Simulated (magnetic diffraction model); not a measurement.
# Solving a magnetic structure from powder neutron data: Er₂FeSnGe

Space group C2/m (no. 12), a = 10.9310 Å, b = 4.3390 Å, c = 10.2950 Å, β = 116.91°.

```csv
site,atom,x,y,z
4i,Er,0.0073,0,0.3339
4i,Er,0.6840,1/2,0.1148
4i,Sn,0.8302,1/2,0.4405
4i,Ge,0.9882,1/2,0.1218
4i,Fe,0.7319,0,0.3375
```

This is a made-up structure (elements placed in a structure type, unrelaxed), so the numbers test the method and describe no known phase.

Only Er and Fe are taken to order (form factors of Er3+ and Fe2+); orders and moment sizes are assumed, and not adapted to the symmetry. Radiation: neutrons of λ = 1.8 Å, 3° to 40°; isotropic B of 0.48 Å² (Er), 0.38 Å² (Sn), 0.46 Å² (Ge) and 0.52 Å² (Fe). Simulated constant-wavelength pattern: nuclear and magnetic terms add, the magnetic one as |2.695 fm × Σ f S⊥ exp(2πi Q·r) exp(−B s²)|², summed over all Q at one angle with the factor 1/(sin²θ cos θ). For collinear order S is the moment m, which repeats by lattice and centring translations R with the sign exp(−2πi k·R). Free-ion form factors, Sears's scattering lengths of 1992, no absorption; a label names one of the reflections at its angle. The strongest nuclear line in the range is 100, and lines under 0.2 are left out.

Above the ordering temperature:

```csv
2θ (°),index,I
11.25,(0 0 1),9.8
19.03,(2 0 -1),36.0
21.28,(2 0 0),1.2
22.61,(0 0 2),1.5
23.01,(2 0 -2),2.8
26.25,(1 1 0),0.8
26.61,(1 1 -1),9.2
28.38,(2 0 1),1.1
30.54,(1 1 1),4.0
31.00,(2 0 -3),1.5
31.48,(1 1 -2),13.1
34.21,(0 0 3),2.9
37.77,(3 1 -1),46.9
37.87,(2 0 2),7.0
38.07,(1 1 2),65.8
38.56,(3 1 -2),26.4
38.61,(4 0 -2),45.5
39.33,(4 0 -1),6.0
39.37,(1 1 -3),100.0
```

Below it (cell unchanged):

```csv
2θ (°),I
5.62,1048.0
11.25,9.8
16.91,513.1
19.03,36.0
19.37,34.7
20.33,61.9
21.28,1.2
22.61,1.5
23.01,2.8
24.41,15.1
25.80,95.6
26.25,0.8
26.61,9.2
26.67,16.4
27.88,175.6
28.37,102.4
28.38,1.1
28.57,118.2
30.54,4.0
31.00,1.5
31.48,13.1
32.92,29.9
34.00,143.1
34.21,2.9
35.14,60.2
35.80,11.5
37.72,56.9
37.77,46.9
37.87,7.0
38.07,65.8
38.53,7.7
38.56,26.4
38.61,45.5
38.71,21.4
39.33,6.0
39.37,100.0
```
(The table stops after 36 lines; 1 more lie at higher angle.)

**Question.** Find the propagation vector, then choose among these models:
A. collinear moments along [010], 8.1 μB on Er and 1.57 μB on Fe; signs + at (0.0073, 0, 0.3339), − at (0.9927, 0, 0.6661), + at (0.6840, 1/2, 0.1148), + at (0.3160, 1/2, 0.8852), + at (0.7319, 0, 0.3375), − at (0.2681, 0, 0.6625)
B. collinear moments along [110], 8.1 μB on Er and 1.57 μB on Fe; signs + at (0.0073, 0, 0.3339), + at (0.9927, 0, 0.6661), + at (0.6840, 1/2, 0.1148), + at (0.3160, 1/2, 0.8852), + at (0.7319, 0, 0.3375), + at (0.2681, 0, 0.6625)
C. collinear moments along [110], 8.1 μB on Er and 1.57 μB on Fe; signs + at (0.0073, 0, 0.3339), − at (0.9927, 0, 0.6661), + at (0.6840, 1/2, 0.1148), + at (0.3160, 1/2, 0.8852), + at (0.7319, 0, 0.3375), − at (0.2681, 0, 0.6625)
D. collinear moments along [010], 8.1 μB on Er and 1.57 μB on Fe; signs + at (0.0073, 0, 0.3339), + at (0.9927, 0, 0.6661), + at (0.6840, 1/2, 0.1148), + at (0.3160, 1/2, 0.8852), + at (0.7319, 0, 0.3375), + at (0.2681, 0, 0.6625)

The new lines index as (0 0 1/2) at 5.62°, (0 0 3/2) at 16.91°, (2 0 -1/2) at 19.37° and (2 0 -3/2) at 20.33°, that is as H ± k with k = (0 0 3/2). Half indices mean that the moments reverse under translations with k·R a half-integer, and the magnetic cell has twice the primitive volume.

Magnetic intensity, observed (below minus above) and for each model:

| 2θ (°) | index | observed | A | B | C | D |
| --- | --- | --- | --- | --- | --- | --- |
| 5.62 | (0 0 1/2) | 1048.0 | 1048.0 | 4243.6 | 1048.0 | 4243.6 |
| 16.91 | (0 0 3/2) | 513.1 | 513.1 | 177.8 | 513.1 | 177.8 |
| 19.37 | (2 0 -1/2) | 34.7 | 201.1 | 2.5 | 34.7 | 14.6 |
| 20.33 | (2 0 -3/2) | 61.9 | 249.5 | 25.9 | 61.9 | 104.4 |
| 24.41 | (2 0 1/2) | 15.1 | 31.7 | 77.8 | 15.1 | 163.5 |
| 26.67 | (2 0 -5/2) | 16.4 | 29.2 | 80.9 | 16.4 | 144.6 |
| 27.88 | (1 1 1/2) | 175.6 | 56.9 | 413.0 | 175.6 | 133.9 |
| 28.57 | (1 1 -3/2) | 118.2 | 43.0 | 5.2 | 118.2 | 1.9 |

Model C matches.

The structure used: k = (0 0 3/2), collinear moments along [110], 8.1 μB on Er and 1.57 μB on Fe; signs + at (0.0073, 0, 0.3339), − at (0.9927, 0, 0.6661), + at (0.6840, 1/2, 0.1148), + at (0.3160, 1/2, 0.8852), + at (0.7319, 0, 0.3375), − at (0.2681, 0, 0.6625).

[Logs are printed without paths, hosts, clocks, repeated set-up lines and the standing remarks that a program may print on its own settings, such as how far it seeks lower states.]
